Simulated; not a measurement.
# Honeycomb BP monolayer in a perpendicular field

What dipole does a perpendicular field induce in the honeycomb BP monolayer, and does the gap follow? A positive field points along +c.

Calculated with an electronic-structure code; plane-wave DFT, PBE-D3(BJ), built-in PAW (set soft_1); PAW set soft_1.

### 1. The structure

The cell holds 2 atoms: 1 P and 1 B. Its edges and angles: a = 3.210 Å, b = 3.210 Å, c = 31.000 Å, α = 90.0°, β = 90.0°, γ = 120.0°. Vacuum lies along c.

### 2. Relaxation

The starting cell is a guess, so the in-plane lattice and the atoms are relaxed first, with the slab cut off from its images along the normal.

Contents of input.yaml:

```yaml
crystal:
  lattice:
    - [3.21, 0.0, 0.0]
    - [-1.605, 2.7799415461, 0.0]
    - [0.0, 0.0, 31.0]
  atoms:
    - { symbol: P, position: [0.6666666667, 0.3333333333, 0.5] }
    - { symbol: B, position: [0.3333333333, 0.6666666667, 0.5] }
  periodic: [true, true, false]
kpoints:
  mp_grid: { grid: [12, 12, 1] }
hamiltonian:
  xc: pbe
  dispersion: d3bj
  pseudopotentials: { kind: paw, paw: { folder: soft_1 } }
scf:
  occupations: { method: fermi_dirac, width: 0.05 }
  convergence: { dr2_threshold: 1.0e-09 }
relax:
  f_tol: 0.004
  max_steps: 90
  cell: {}
output:
  write_potential: true
  write_density: true
  volumetric_format: npy
```

The run is started by

```
$ dft run input.yaml --threads 2 --pin off --max-ram 3072MiB --backend cpu --events-out ev --progress --plain --runs-dir out
```

Numbers of over 12 decimals in the logs are rounded to 6 here.

The program printed:

```text
Warning: relax.cell: scf.convergence.dr2_threshold = 1e-9 eV is looser than the 2e-10 eV advised for a relaxation that steers and ends on the stress (1e-10 eV for each atom of the cell: 2). What an SCF threshold leaves in a stress goes as its square root, and in the free energy as the threshold itself, and one threshold admits the most on a small cell: [figures from the program's tests cut] Set scf.convergence.dr2_threshold to 2e-10 eV or tighter. The threshold is an SCF's pass mark: one that does not reach it within its budget of iterations ends unconverged, or closes short of it on a stop that the run arms, and scf.convergence.dr2_threshold's page says what that costs each kind of run
Engine: dft, x86_64-unknown-linux-gnu
Pseudopotentials: kind: paw
Pseudopotential: P, paw, valence charge 5, recommended cutoff 420 eV (normal), soft_1/P.paw
Pseudopotential: B, paw, valence charge 3, recommended cutoff 420 eV (normal), soft_1/B.paw
Functional definition: PBE
  parameter kappa = 0.804
  parameter beta = 0.066725
  exchange = pbe_x(kappa = kappa, mu = beta*pi^2/3)
  correlation = pbe_c(beta = beta)
Crystal: 2 atoms, lattice volume = 276.632 Å³
Basis set: ecut = 420 eV, 5479 PW (Γ), exchange–correlation on 48×48×432 points (8 copies of the dense FFT grid, shifted against one another)
Bands: 8, of which v1, the nominal top of the filled ones, is band 4 counted from 1 (3 counted from 0)
Symmetry: 12 space group operations
Space group: P-6m2 (ITA 187), of the structure as read, at distance tolerance 6.5e-5 Å
k-points: 19 of 144 (time reversal used)
Non-local potential: P, projectors of the file, l = 0: 2, l = 1: 2, l = 2: 1
Non-local potential: B, projectors of the file, l = 0: 2, l = 1: 2, l = 2: 1
PAW form: soft (Blöchl's): semilocal exchange-correlation on the pseudo side does not see the compensation charge
PAW one-centre angular grid: P, 110 points (default); XC on 64 Gauss nodes
PAW one-centre angular grid: B, 110 points (default); XC on 64 Gauss nodes
Initial density: superposition of atomic densities (neutral atoms: chi_scale 0, normalization atom)
Initial wavefunctions: pseudopotential atomic-orbital guess
Functional: x = pbe(κ = 0.804, μ = 0.219515), c = pbe(β = 0.066725)
SCF iter   1: F=—  HF=-912.764146 eV  |F-HF|=—  |Δ(HF+E_count)|=         —  Δρ=2.71e-2  dr2=2.47e0  ethr=3.10e-3  ⟨swp⟩=12.6  Hψ=2237  notcnv=0
preconditioner: auto → LDOS  [metal: Δε(μ)=0.029 eV  Ē_g=11.992 eV  σ=0.050 eV  W_gap=0.15  n_scr=14 (ndim 8)  ℏωp=6.3 eV  f_vac=0.818  D(μ)=0.27/eV (n_scr^D=4)  β→1.0]
SCF iter   2: F=—  HF=-912.213689 eV  |F-HF|=—  |Δ(HF+E_count)|=   5.50e-1  Δρ=1.52e-2  dr2=8.92e-1  ethr=3.10e-3  ⟨swp⟩=4.8  Hψ=659  notcnv=0
preconditioner: auto → none  [insulator: Δε(μ)=1.622 eV  Ē_g=10.882 eV  σ=0.050 eV  W_gap=1.00  n_scr=14 (ndim 8)  ℏωp=6.3 eV  f_vac=0.835  D(μ)=0.00/eV (n_scr^D=0)  ε∞_Penn≈1.3  β→0.5]
SCF iter   3: F=—  HF=-911.938664 eV  |F-HF|=—  |Δ(HF+E_count)|=   2.75e-1  Δρ=1.82e-3  dr2=5.49e-3  ethr=3.10e-3  ⟨swp⟩=3.7  Hψ=518  notcnv=0
SCF iter   4: F=—  HF=-911.941090 eV  |F-HF|=—  |Δ(HF+E_count)|=   2.43e-3  Δρ=5.34e-4  dr2=4.11e-4  ethr=6.86e-5  ⟨swp⟩=3.6  Hψ=376  notcnv=0  defer=1
SCF iter   5: F=—  HF=-911.941680 eV  |F-HF|=—  |Δ(HF+E_count)|=   5.91e-4  Δρ=5.39e-5  dr2=4.45e-6  ethr=5.13e-6  ⟨swp⟩=3.7  Hψ=349  notcnv=0
SCF iter   6: F=—  HF=-911.941693 eV  |F-HF|=—  |Δ(HF+E_count)|=   1.28e-5  Δρ=1.66e-5  dr2=6.28e-7  ethr=5.56e-8  ⟨swp⟩=3.3  Hψ=340  notcnv=0
SCF iter   7: F=—  HF=-911.941696 eV  |F-HF|=—  |Δ(HF+E_count)|=   2.94e-6  Δρ=3.09e-6  dr2=3.42e-8  ethr=7.85e-9  ⟨swp⟩=2.4  Hψ=273  notcnv=0
SCF iter   8: F=-911.941696 eV  HF=-911.941696 eV  |F-HF|=5.50e-9  |Δ(HF+E_count)|=   3.62e-8  Δρ=5.92e-7  dr2=8.16e-10  ethr=1.25e-11  ⟨swp⟩=10.6  Hψ=1185  notcnv=0
SCF 1 converged in 8 iterations: F = -911.941696 eV  dr2 = 8.16e-10
  greatest PAW one-centre occupation: 0.767 electrons in one spin orbital (limit 2), on the P atom at site 0 (counted from 0), in its partial waves of l = 0
relax step   1: F+E_penalty+E_count = -911.94169606 eV  Δ(F+E_penalty+E_count) = +0.000e0 eV  max|allowed force component| = 1.665e-16 eV/Å  Δτ_max = 0.0000 Å  P = -0.252 N/m  Ω = 276.632 Å³  fix = [c, alpha, beta]  reactions: c -0.000 N/m  (8 SCF iters, accepted)
Crystal: 2 atoms, lattice volume = 276.292 Å³
Initial density: handed on by an earlier stage of this run
Initial wavefunctions: those handed on with the density
iter 1 solved again at ethr=5.07e-7 eV; its pass at ethr=3.10e-3 eV (dr2=4.06e-5 eV) is discarded
SCF iter   1: F=—  HF=-911.941869 eV  |F-HF|=—  |Δ(HF+E_count)|=         —  Δρ=9.55e-5  dr2=3.94e-5  ethr=5.07e-7  ⟨swp⟩=2.9  Hψ=1453  notcnv=0
preconditioner: auto → none  [insulator: Δε(μ)=0.886 eV  Ē_g=11.245 eV  σ=0.050 eV  W_gap=1.00  n_scr=14 (ndim 8)  ℏωp=6.3 eV  f_vac=0.832  D(μ)=0.00/eV (n_scr^D=0)  ε∞_Penn≈1.3]
SCF iter   2: F=—  HF=-911.941844 eV  |F-HF|=—  |Δ(HF+E_count)|=   2.50e-5  Δρ=2.78e-5  dr2=2.60e-6  ethr=4.92e-7  ⟨swp⟩=2.5  Hψ=252  notcnv=0
SCF iter   3: F=—  HF=-911.941843 eV  |F-HF|=—  |Δ(HF+E_count)|=   1.29e-6  Δρ=8.57e-6  dr2=1.84e-7  ethr=3.25e-8  ⟨swp⟩=2.9  Hψ=271  notcnv=0
SCF iter   4: F=—  HF=-911.941843 eV  |F-HF|=—  |Δ(HF+E_count)|=   2.29e-7  Δρ=3.03e-6  dr2=1.80e-8  ethr=2.30e-9  ⟨swp⟩=2.7  Hψ=262  notcnv=0
SCF iter   5: F=-911.941843 eV  HF=-911.941843 eV  |F-HF|=1.89e-10  |Δ(HF+E_count)|=  1.02e-10  Δρ=5.49e-7  dr2=7.40e-10  ethr=1.25e-11  ⟨swp⟩=10.3  Hψ=1125  notcnv=0
SCF 2 converged in 5 iterations: F = -911.941843 eV  dr2 = 7.40e-10
relax step   2: F+E_penalty+E_count = -911.94184261 eV  Δ(F+E_penalty+E_count) = -1.465e-4 eV  max|allowed force component| = 5.644e-16 eV/Å  Δτ_max = 0.0000 Å  P = -0.138 N/m  Ω = 276.292 Å³  energy of the carried Pulay correction = +1.312e-5 eV  fix = [c, alpha, beta]  reactions: c -0.000 N/m  (5 SCF iters, accepted)
Crystal: 2 atoms, lattice volume = 275.885 Å³
iter 1 solved again at ethr=7.32e-7 eV; its pass at ethr=3.10e-3 eV (dr2=5.86e-5 eV) is discarded
SCF iter   1: F=—  HF=-911.941947 eV  |F-HF|=—  |Δ(HF+E_count)|=         —  Δρ=1.15e-4  dr2=5.68e-5  ethr=7.32e-7  ⟨swp⟩=2.6  Hψ=1431  notcnv=0
preconditioner: auto → none  [insulator: Δε(μ)=0.883 eV  Ē_g=11.254 eV  σ=0.050 eV  W_gap=1.00  n_scr=14 (ndim 8)  ℏωp=6.3 eV  f_vac=0.832  D(μ)=0.00/eV (n_scr^D=0)  ε∞_Penn≈1.3]
SCF iter   2: F=—  HF=-911.941916 eV  |F-HF|=—  |Δ(HF+E_count)|=   3.02e-5  Δρ=3.33e-5  dr2=3.70e-6  ethr=7.10e-7  ⟨swp⟩=2.6  Hψ=242  notcnv=0
SCF iter   3: F=—  HF=-911.941916 eV  |F-HF|=—  |Δ(HF+E_count)|=   8.63e-7  Δρ=1.02e-5  dr2=2.56e-7  ethr=4.63e-8  ⟨swp⟩=2.7  Hψ=253  notcnv=0
SCF iter   4: F=—  HF=-911.941915 eV  |F-HF|=—  |Δ(HF+E_count)|=   9.98e-7  Δρ=3.62e-6  dr2=2.51e-8  ethr=3.20e-9  ⟨swp⟩=2.7  Hψ=255  notcnv=0
SCF iter   5: F=—  HF=-911.941915 eV  |F-HF|=—  |Δ(HF+E_count)|=  1.33e-10  Δρ=7.20e-7  dr2=1.33e-9  ethr=3.14e-10  ⟨swp⟩=2.6  Hψ=242  notcnv=0
SCF iter   6: F=-911.941915 eV  HF=-911.941915 eV  |F-HF|=1.32e-11  |Δ(HF+E_count)|=  1.34e-10  Δρ=5.72e-8  dr2=7.99e-12  ethr=1.25e-11  ⟨swp⟩=11.3  Hψ=996  notcnv=0
SCF 3 converged in 6 iterations: F = -911.941915 eV  dr2 = 7.99e-12
  greatest PAW one-centre occupation: 0.768 electrons in one spin orbital (limit 2), on the P atom at site 0 (counted from 0), in its partial waves of l = 0
relax step   3: F+E_penalty+E_count = -911.94191454 eV  Δ(F+E_penalty+E_count) = -7.194e-5 eV  max|allowed force component| = 1.388e-16 eV/Å  Δτ_max = 0.0000 Å  P = +0.001 N/m  Ω = 275.885 Å³  energy of the carried Pulay correction = +2.887e-5 eV  fix = [c, alpha, beta]  reactions: c +0.000 N/m  (6 SCF iters, accepted)
Initial wavefunctions: pseudopotential atomic-orbital guess (no wavefunctions were taken with the density)
iter 1 solved again at ethr=6.89e-6 eV; its pass at ethr=3.10e-3 eV (dr2=5.51e-4 eV) is discarded
SCF iter   1: F=—  HF=-911.941893 eV  |F-HF|=—  |Δ(HF+E_count)|=         —  Δρ=2.49e-6  dr2=7.36e-9  ethr=6.89e-6  ⟨swp⟩=3.8  Hψ=2684  notcnv=0
eigensolver tolerance schedule: the retry pair's looser diagonalisation over-reported the residual by 74859.65 of it (diagonalisation noise at an unbounded share of the residual, at the tolerance the schedule requests for it); recorded, not acted on — ethr = c·dr2/N_el stays at c = 1.0e-1
preconditioner: auto → none  [insulator: Δε(μ)=0.887 eV  Ē_g=11.249 eV  σ=0.050 eV  W_gap=1.00  n_scr=14 (ndim 8)  ℏωp=6.3 eV  f_vac=0.832  D(μ)=0.00/eV (n_scr^D=0)  ε∞_Penn≈1.3]
SCF iter   2: F=—  HF=-911.941887 eV  |F-HF|=—  |Δ(HF+E_count)|=   6.30e-6  Δρ=1.58e-6  dr2=5.95e-9  ethr=9.21e-11  ⟨swp⟩=6.4  Hψ=513  notcnv=0
SCF iter   3: F=—  HF=-911.941887 eV  |F-HF|=—  |Δ(HF+E_count)|=   1.03e-9  Δρ=9.45e-7  dr2=1.24e-9  ethr=7.44e-11  ⟨swp⟩=2.1  Hψ=196  notcnv=0
SCF iter   4: F=-911.941887 eV  HF=-911.941887 eV  |F-HF|=1.13e-10  |Δ(HF+E_count)|=  4.70e-10  Δρ=3.58e-7  dr2=1.28e-10  ethr=1.25e-11  ⟨swp⟩=15.5  Hψ=1385  notcnv=0
SCF 4 converged in 4 iterations: F = -911.941887 eV  dr2 = 1.28e-10
relax step   4: F+E_penalty+E_count = -911.94188696 eV  Δ(F+E_penalty+E_count) = +2.758e-5 eV  max|allowed force component| = 1.758e-16 eV/Å  Δτ_max = 0.0000 Å  P = +0.000 N/m  Ω = 275.885 Å³  fix = [c, alpha, beta]  reactions: c +0.000 N/m  stress off target by 1.47e-4 N/m on what of the cell is left free  SCF on the basis re-selected at this cell (its energy is not comparable with the rows above)  (4 SCF iters)
basis re-selected at this cell: Δ(F+E_penalty+E_count) = +2.758e-5 eV, ΔP = -0.001 N/m vs the last step (what re-selecting the basis moved, of the pressure what is left beyond the Pulay correction that the steps carried, after the strain that the cell walked since its last selection, with what the two solves' SCF thresholds leave and, on support functions, any second-order correction that the steps lacked; it is no m [...]
SCF converged after 4 iterations
Free energy (F): -911.941887 eV
Harris-Foulkes:  -911.941887 eV  (|F-HF|=1.13e-10)
Internal energy: -911.941883 eV  (E = F + TS)
E sigma→0 (E₀):  -911.941885 eV
Entropy (-TS):   -0.000004 eV (-0.002 meV/atom)
Fermi energy:    -4.665711 eV
--- Per-component energies (eV) ---
  E_band       = -89.141140
  E_kinetic    = 117.719309
  E_local      = -4709.812996  (includes V_loc(G=0)·N_el)
  E_nonlocal   = 40.723204
  E_hartree    = 2285.563815
  E_xc         = -105.064265
  E_vxc        = -98.591317  (∫ρ·V_xc dr)
  E_paw        = -636.410001  (= ΣΔE_a)
  E_vpaw       = -10.306993  (= ΣTr[D̂ρ^β])
  E_aug_tail   = 0.000005  (compensation charges beyond the density's cutoff)
  E_ewald      = 2095.596174
  E_disp       = -0.257129  (pairwise vdW)
  E_smearing   = -0.000004  (= −TS)
  E_closure    = -0.000000  (closes the sum)
  Σ components = -911.941887   (vs F -911.941887, Δ=0.00e0)
--- Forces (eV/Å), atoms counted from 1 ---
  atom   1  P     -0.00000000    -0.00000000     0.00000000
  atom   2  B     -0.00000000    -0.00000000     0.00000000
  max |Σ_I F_I| component: 3.89e-16 eV/Å
--- 2D stress c σ (N/m, compression-positive) ---
        0.000147      -0.000000      -0.000000
        0.000000       0.000147      -0.000000
       -0.000000      -0.000000       0.000000
  P = ½ c Tr σ = 0.0001 N/m
--- Band table (eV; the first three rows and the last of 19) ---
  k-point 0: bands = ["-18.8283", "-9.2791", "-6.7687", "-6.7687", "-1.3642", "-0.4413", "-0.4413", "-0.2517"]
  k-point 1: bands = ["-18.7223", "-9.1640", "-7.3051", "-6.9739", "-1.2461", "-0.6256", "-0.1189", "-0.0108"]
  k-point 2: bands = ["-18.4073", "-8.8213", "-8.5697", "-7.4482", "-1.1478", "-0.7534", "0.2773", "0.7658"]
  k-point 18: bands = ["-15.3790", "-13.0365", "-11.4042", "-5.1094", "-4.2220", "1.2652", "2.1907", "3.3543"]
  the weakly bound empty levels are not read free of the cell's end (no_gap_told)
--- Relaxed structure (3 steps of the walk, 3 accepted, 1 SCFs on fresh bases) ---
  F+E_penalty+E_count = -911.94188696 eV   max|allowed force component| = 1.758e-16 eV/Å   (the final SCF, on the basis selected at the relaxed cell)
  cell:  # Å, volume = 275.8846 Å³
    - [3.205661, -2.408596313760696e-19, 0]
    - [-1.602831, 2.776184, 0]
    - [0, 0, 31.0]
  atoms:
    - { symbol: P, position: [0.666667, 0.333333, 0.5] }
    - { symbol: B, position: [0.333333, 0.666667, 0.5] }
```

Elapsed: 6.4 s, on 2 threads of Intel Xeon 6975P-C (Granite Rapids), shared host; peak memory 0.5 GiB.

Step by step:

```
step  energy less that of the first step (eV)  largest force component (eV/Å)  volume (Å³)
   1                                   0.0000                          0.0000       276.63
   2                                  -0.0001                          0.0000       276.29
   3                                  -0.0002                          0.0000       275.88
  4*                                  -0.0002                          0.0000       275.88
```

Relaxation steps marked * repeat the geometry before them on a plane-wave basis chosen anew for their cell, so energy and pressure can jump there.

The run keeps the 12 symmetry operations that it works with, so distortions that break them were not tested.

```
cell as run  before  after  change
      a (Å)   3.210  3.206  -0.1 %
      b (Å)   3.210  3.206  -0.1 %
```

The relaxed structure:

```xyz
2
Lattice="3.2057 0.0000 0.0000 -1.6028 2.7762 0.0000 0.0000 0.0000 31.0000" Properties=species:S:1:pos:R:3
P     1.6028    0.9254   15.5000
B     0.0000    1.8508   15.5000
```

The lattice constant a goes from 3.210 to 3.206 Å.

(Continued in part 2 of 3.)

[Logs are printed without paths, hosts, clocks, repeated set-up lines and the standing remarks that a program may print on its own settings, such as how far it seeks lower states.]

[Hosts, paths, dates, database ids (printed as entryN), source tags and the programs' standing remarks are cut or masked in the printed files.]

[Maps of the electrostatic potential energy from the program leave out the sawtooth potential of an applied field or a dipole correction, so their vacuum need not be flat; planar profiles and work functions include it.]
